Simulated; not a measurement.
# Simulated STM of Ti2NO2 MXene, 3 layers, AB, part 3 of 3

What would an STM show on Ti2NO2 MXene, 3 layers, AB at several biases?

Plane-wave DFT, LDA, built-in PAW (the session's first sound run).

So far. Step 2 (Relaxation): The lattice constant a goes from 3.029 to 2.940 Å. Step 3 (Band densities for the images): Over the biases and setpoints the corrugation runs from 0.0099 to 0.28 Å.

## 4. Varying the input

Level of this step: plane-wave DFT, LDA, built-in PAW; Tersoff-Hamann images.

A run with a changed input: it repeats the earlier run that gave the images with kpoints.mp_grid.grid from [24, 24, 1] to [6, 6, 1]; its output block differs too.

The input, input.yaml:

```yaml
crystal:
  lattice:
    - [2.9402275006, 0.0, 0.0]
    - [-1.4701137503, 2.5463117085, 0.0]
    - [0.0, 0.0, 35.5951799332]
  atoms:
    - { symbol: O, position: [0.3333333333, 0.6666666667, 0.2387963768] }
    - { symbol: Ti, position: [0.6666666667, 0.3333333333, 0.2650326511] }
    - { symbol: "N", position: [0.0, 0.0, 0.2999587063] }
    - { symbol: Ti, position: [0.3333333333, 0.6666666667, 0.3348855123] }
    - { symbol: O, position: [0.6666666667, 0.3333333333, 0.3611448915] }
    - { symbol: O, position: [0.6666666667, 0.3333333333, 0.4444886752] }
    - { symbol: Ti, position: [0.0, 0.0, 0.4707390439] }
    - { symbol: "N", position: [0.3333333333, 0.6666666667, 0.5056586216] }
    - { symbol: Ti, position: [0.6666666667, 0.3333333333, 0.5405820709] }
    - { symbol: O, position: [0.0, 0.0, 0.566849071] }
    - { symbol: O, position: [0.3333333333, 0.6666666667, 0.6388541012] }
    - { symbol: Ti, position: [0.6666666667, 0.3333333333, 0.6651245825] }
    - { symbol: "N", position: [0.0, 0.0, 0.7000498408] }
    - { symbol: Ti, position: [0.3333333333, 0.6666666667, 0.734971025] }
    - { symbol: O, position: [0.6666666667, 0.3333333333, 0.7612036232] }
kpoints:
  mp_grid: { grid: [6, 6, 1] }
hamiltonian:
  xc: lda
scf:
  occupations: { method: fermi_dirac, width: 0.05 }
  convergence: { dr2_threshold: 1.0e-09 }
  n_extra_bands: 24
efield:
  axis: 3
  dipole_correction: true
  ramp_position: 0.97
  ramp_width: 0.06
output:
  band_densities: [{ e_range: [-2.0, 0] }, { e_range: [0, 2.0] }]
  write_potential: true
  write_density: true
  volumetric_format: npy
```

On the command line:

```bash
dft run input.yaml --threads 4 --pin off --max-ram 6144MiB --backend cpu --events-out ev --progress --plain --runs-dir out
```

Numbers of over 12 decimals in the logs are rounded to 6 here.

Log:

```text
[...]
Crystal: 15 atoms, lattice volume = 266.492 Å³
Basis set: ecut = 420 eV, 5135 PW (Γ)
Bands: 86, of which v1, the nominal top of the filled ones, is band 62 counted from 1 (61 counted from 0)
Symmetry: 6 space group operations
[...]
k-points: 7 of 36 (time reversal used)
[...]
SCF iter   1: F=—  HF=-19178.214729 eV  |F-HF|=—  |Δ(HF+E_count)|=         —  Δρ=1.43e-2  dr2=1.37e0  ethr=1.77e-3  p=-0.001 e·Å  D=-4.00e-4 V/Å  ΔV_dip=0.01 eV  dr2_dipole=1.20e-1  V_vac-E_F(+/−)=5.58/5.56 eV  ⟨swp⟩=6.6  Hψ=2535  notcnv=0  defer=39
[...]
SCF iter  11: F=-19178.076330 eV  HF=-19178.076330 eV  |F-HF|=6.15e-10  |Δ(HF+E_count)|=   1.31e-9  Δρ=3.30e-7  dr2=8.34e-10  ethr=1.00e-12  p=0.000 e·Å  D=3.47e-6 V/Å  ΔV_dip=-0.00 eV  dr2_dipole=1.19e-11  V_vac-E_F(+/−)=6.01/6.01 eV  ⟨swp⟩=13.0  Hψ=2381  notcnv=0
SCF 1 converged in 11 iterations: F = -19178.076330 eV  dr2 = 8.34e-10
[...]
SCF converged after 11 iterations
Free energy (F): -19178.076330 eV
[...]
Internal energy: -19177.966735 eV  (E = F + TS)
E sigma→0 (E₀):  -19178.021533 eV
Entropy (-TS):   -0.109595 eV (-7.306 meV/atom)
Fermi energy:    4.675224 eV
Dipole field:    D = 0.000007 V/Å  (p = 0.000011 e·Å, saw-weighted, corrected)
Work function:   Φ+ = 6.0061 eV   Φ− = 6.0064 eV
[...]
--- Band table (eV; the first three rows and the last of 7) ---
  k-point 0: bands = [... 58 lower, 2.3641, 2.3641, 4.6768, 4.6768, 4.6793, 4.6793, 4.6843, 4.6843, ... 20 higher]
  k-point 1: bands = [... 58 lower, 2.1027, 2.1990, 4.5921, 4.6143, 4.6393, 5.3674, 5.3725, 5.3789, ... 20 higher]
  k-point 2: bands = [... 58 lower, 1.2988, 1.3845, 4.2852, 4.3322, 4.3774, 5.8888, 5.9035, 5.9040, ... 20 higher]
  k-point 6: bands = [... 58 lower, 0.7646, 0.9768, 5.2940, 5.2961, 5.2964, 5.6372, 5.7089, 5.7102, ... 20 higher]
--- Band densities, each state counted as filled ---
  window                                       electrons  max residual (eV)  cut levels
  e_range: [-2, 0]                              2.500000             3.3e-6           0
  e_range: [0, 2]                              24.500000             3.5e-4           0
```

The job ended after 13 s (4 threads of Arm Neoverse N1, shared host; peak memory 0.77 GiB; 50 s of CPU time).

| quantity | this run | earlier run | difference |
| --- | --- | --- | --- |
| work function, upper face (eV) | 6.006 | 6.077 | -0.071 |
| decay constant at -2 V (Å⁻¹) | 1.400 | 1.492 | -0.092 |
| corrugation at -2 V, setpoint from 3 Å (Å) | 0.2249 | 0.2848 | -0.060 |
| decay constant at +2 V (Å⁻¹) | 1.231 | 1.236 | -0.0050 |
| corrugation at +2 V, setpoint from 3 Å (Å) | 0.1458 | 0.1453 | 4.2e-4 |

What moves beyond 0.01 in its unit (for the dipole 0.5 % and 5e-5 e·Å, for corrugations under 0.1 Å a tenth of their size): decay constant at -2 V (-0.0918 Å⁻¹), work function, upper face (-0.071 eV) and corrugation at -2 V, setpoint from 3 Å (-0.0599 Å).

The change shows in the results, which are not taken further.

## 5. Varying the input: basis.xc_grid = 3

Another changed input: it repeats the earlier run that gave the images with basis.xc_grid to 3; its output block differs too.

input.yaml, as its differences from that of step 4:

```diff
@@ -22,3 +22,3 @@
 kpoints:
-  mp_grid: { grid: [6, 6, 1] }
+  mp_grid: { grid: [24, 24, 1] }
 hamiltonian:
@@ -39 +39,3 @@
   volumetric_format: npy
+basis:
+  xc_grid: 3
```

Log:

```text
[...]
Crystal: 15 atoms, lattice volume = 266.492 Å³
Basis set: ecut = 420 eV, 5135 PW (Γ), exchange–correlation on 60×60×720 points (27 copies of the dense FFT grid, shifted against one another)
Bands: 86, of which v1, the nominal top of the filled ones, is band 62 counted from 1 (61 counted from 0)
Symmetry: 6 space group operations
[...]
k-points: 61 of 576 (time reversal used)
[...]
SCF iter   1: F=—  HF=-19178.216183 eV  |F-HF|=—  |Δ(HF+E_count)|=         —  Δρ=1.32e-2  dr2=1.02e0  ethr=1.77e-3  p=-0.001 e·Å  D=-4.00e-4 V/Å  ΔV_dip=0.01 eV  dr2_dipole=7.18e-2  V_vac-E_F(+/−)=5.60/5.59 eV  ⟨swp⟩=6.7  Hψ=22113  notcnv=0  defer=372
[...]
SCF iter  10: F=-19178.085632 eV  HF=-19178.085632 eV  |F-HF|=2.16e-9  |Δ(HF+E_count)|=   6.99e-8  Δρ=4.56e-7  dr2=8.24e-10  ethr=1.00e-12  p=0.000 e·Å  D=3.70e-5 V/Å  ΔV_dip=-0.00 eV  dr2_dipole=2.47e-11  V_vac-E_F(+/−)=6.08/6.08 eV  ⟨swp⟩=13.5  Hψ=20031  notcnv=0
SCF 1 converged in 10 iterations: F = -19178.085632 eV  dr2 = 8.24e-10
[...]
SCF converged after 10 iterations
Free energy (F): -19178.085632 eV
[...]
Internal energy: -19178.004772 eV  (E = F + TS)
E sigma→0 (E₀):  -19178.045202 eV
Entropy (-TS):   -0.080861 eV (-5.391 meV/atom)
Fermi energy:    4.618985 eV
Dipole field:    D = 0.000043 V/Å  (p = 0.000063 e·Å, saw-weighted, corrected)
Work function:   Φ+ = 6.0771 eV   Φ− = 6.0787 eV
[...]
--- Band table (eV; the first three rows and the last of 61) ---
  k-point 0: bands = [... 58 lower, 2.3519, 2.3519, 4.6412, 4.6412, 4.6442, 4.6442, 4.6486, 4.6486, ... 20 higher]
  k-point 1: bands = [... 58 lower, 2.2675, 2.2781, 4.6879, 4.6919, 4.6975, 4.7211, 4.7242, 4.7286, ... 20 higher]
  k-point 2: bands = [... 58 lower, 2.0899, 2.1939, 4.7389, 4.7450, 4.7529, 4.9213, 4.9244, 4.9283, ... 20 higher]
  k-point 60: bands = [... 58 lower, 0.7620, 0.9751, 5.2603, 5.2620, 5.2621, 5.6068, 5.6771, 5.6786, ... 20 higher]
--- Band densities, each state counted as filled ---
  window                                       electrons  max residual (eV)  cut levels
  e_range: [-2, 0]                              3.010417             4.0e-6           0
  e_range: [0, 2]                              23.093750             5.0e-4           0
```

The job ended after 1.9 min (4 threads; peak memory 1.8 GiB).

Numbers from this step:

| Property | Result |
| --- | --- |
| energy at zero smearing | -19178.0452 eV |
| dipole along the normal | 6.30e-5 e·Å |
| decay constant at +2 V | 1.237 Å⁻¹ |

Tip height over the top atom over a1 and a2. Constant current at the density 4.268e-06 e/Å^3, sample bias -2 V.

Ten even steps from '0' (2.82 Å) to '9' (3.11 Å):
```
66655555544555555666
66554443333344455666
65544332222334455666
65443211111234456666
65432100001234566666
65431000001345667776
65321000012356677776
65321000123567788877
64321001234677888877
64321112346788999887
65332233567889999887
65433345678899999887
65444456778999999877
65444566789999999876
65555667889999998876
65556677889999988776
66666677888888887766
66666677778887777666
66666666777777666666
66666666666666666666
```
Columns: a1 from 0 to 0.95; rows upwards: a2 from 0 to 0.95.

Tip height over the top atom over a1 and a2. Constant current at the density 2.514e-05 e/Å^3, sample bias +2 V.

Ten even steps from '0' (2.93 Å) to '9' (3.08 Å):
```
00012334455443321000
00112334444433211000
11122333333332211111
22222333333322222222
33333333333333333333
43333333333333444444
44433333333444555555
54433333334456666666
55433333345567777776
55433333455678888876
54433334456789999876
54332334567899999876
43322334678999999876
43222345678999998765
32112345678999987654
21112345678999876543
10012345678888765432
00012345677777654321
00012345666666543210
00012344555554432100
```
Columns: a1 from 0 to 0.95; rows upwards: a2 from 0 to 0.95.

| quantity | this run | earlier run | difference |
| --- | --- | --- | --- |
| work function, upper face (eV) | 6.077 | 6.077 | 1.0e-4 |
| decay constant at -2 V (Å⁻¹) | 1.492 | 1.492 | 4.1e-4 |
| corrugation at -2 V, setpoint from 3 Å (Å) | 0.2857 | 0.2848 | 9.2e-4 |
| decay constant at +2 V (Å⁻¹) | 1.237 | 1.236 | 0.0011 |
| corrugation at +2 V, setpoint from 3 Å (Å) | 0.1474 | 0.1453 | 0.0021 |

Nothing in the table moves by 0.01 in its unit.

## 6. Summary of results

```yaml
work_function: 6.08 eV
filled_states_sample_bias_minus_1p2_v_setpoint_the_mean_density_at_3_a: corrugation 0.28 Å, highest over O
filled_states_sample_bias_minus_1p2_v_setpoint_the_mean_density_at_5_a: corrugation 0.071 Å, highest over O
filled_states_sample_bias_minus_2_v_setpoint_the_mean_density_at_3_a: corrugation 0.28 Å, highest over O
filled_states_sample_bias_minus_2_v_setpoint_the_mean_density_at_5_a: corrugation 0.071 Å, highest over O
filled_states_sample_bias_minus_2p8_v_setpoint_the_mean_density_at_3_a: corrugation 0.20 Å, highest over O
filled_states_sample_bias_minus_2p8_v_setpoint_the_mean_density_at_5_a: corrugation 0.044 Å, highest over O
empty_states_sample_bias_plus_1p2_v_setpoint_the_mean_density_at_3_a: corrugation 0.090 Å, highest over O
empty_states_sample_bias_plus_1p2_v_setpoint_the_mean_density_at_5_a: corrugation 0.0099 Å, too flat to name a site
empty_states_sample_bias_plus_2_v_setpoint_the_mean_density_at_3_a: corrugation 0.15 Å, highest over O
empty_states_sample_bias_plus_2_v_setpoint_the_mean_density_at_5_a: corrugation 0.018 Å, highest over O
empty_states_sample_bias_plus_2p8_v_setpoint_the_mean_density_at_3_a: corrugation 0.18 Å, highest over O
empty_states_sample_bias_plus_2p8_v_setpoint_the_mean_density_at_5_a: corrugation 0.025 Å, highest over O
```

In words: The bright spots lie over O in the filled states and over O in the empty states, with corrugations from 0.0099 to 0.28 Å. Between 3 and 5 Å the density falls as exp(−2κz) with κ from 1.20 to 1.51 Å⁻¹, so the current drops by a factor of 11 to 20 per ångström. The Tersoff-Hamann model takes an s-wave tip and leaves out forces between tip and sample. The first relaxation ran with spin and lost its moment, and the later runs have none; other magnetic states were not tried. The MXene's terminations sit over the metal atoms of its far layer; the site over carbon or nitrogen, which some compounds prefer, was not run.

[Logs are printed without paths, hosts, clocks, repeated set-up lines and the standing remarks that a program may print on its own settings, such as how far it seeks lower states.]

[Hosts, paths, dates, database ids (printed as entryN), source tags and the programs' standing remarks are cut or masked in the printed files.]
